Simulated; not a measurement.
Computed results, one entry a study.

Mo(100) / 5.0 Å vacuum / V(100): current against voltage. The cell holds 32 atoms: 15 Mo and 17 V. Cell: a = 3.147 Å, b = 3.147 Å, c = 63.411 Å, α = 90.0°, β = 90.0°, γ = 90.0°. It derives from Mo and V. Regions: left lead, 15 atoms (15 Mo); right lead, 17 atoms (17 V). Vacuum lies along c. The calculation used plane-wave DFT, PBE, PAW files; density and current solved under bias between two reservoirs (Landauer), atoms on ideal sites; PAW set soft_1 (and 1 further level or step), with cutoff 420 eV, 6×6×1 k-mesh, Fermi-Dirac occupations, smearing width 0.1 eV, left face Mo(100), right face V(100), gap 5 A, plane to plane, PAW set soft 1 in one of its runs. The conductance at 0 V is 9.5e13 S/m² and the current density at -1.6 V is -1.46e14 A/m². The current density at -0.8 V is -6.74e13 A/m². The current density at 0.8 V is 9.40e13 A/m², the current density at 1.6 V is 1.39e14 A/m² and the voltage drop at 1.6 V is 1.50 V. It took 2 runs, 61 min in all on 4 threads of Arm Neoverse V1, shared host (the runs of this entry). The junction passes 1.4e14 A/m² at 1.6 V and has a conductance of 9.5e13 S/m² at 0 V. With 0.12 G0 per surface cell the junction lies between tunnelling and contact. This run has no spin polarisation, although V can carry a moment. The program's warnings: xc potential rough in thin density.

[Hosts, paths, dates, database ids (printed as entryN), source tags and the programs' standing remarks are cut or masked in the printed files.]
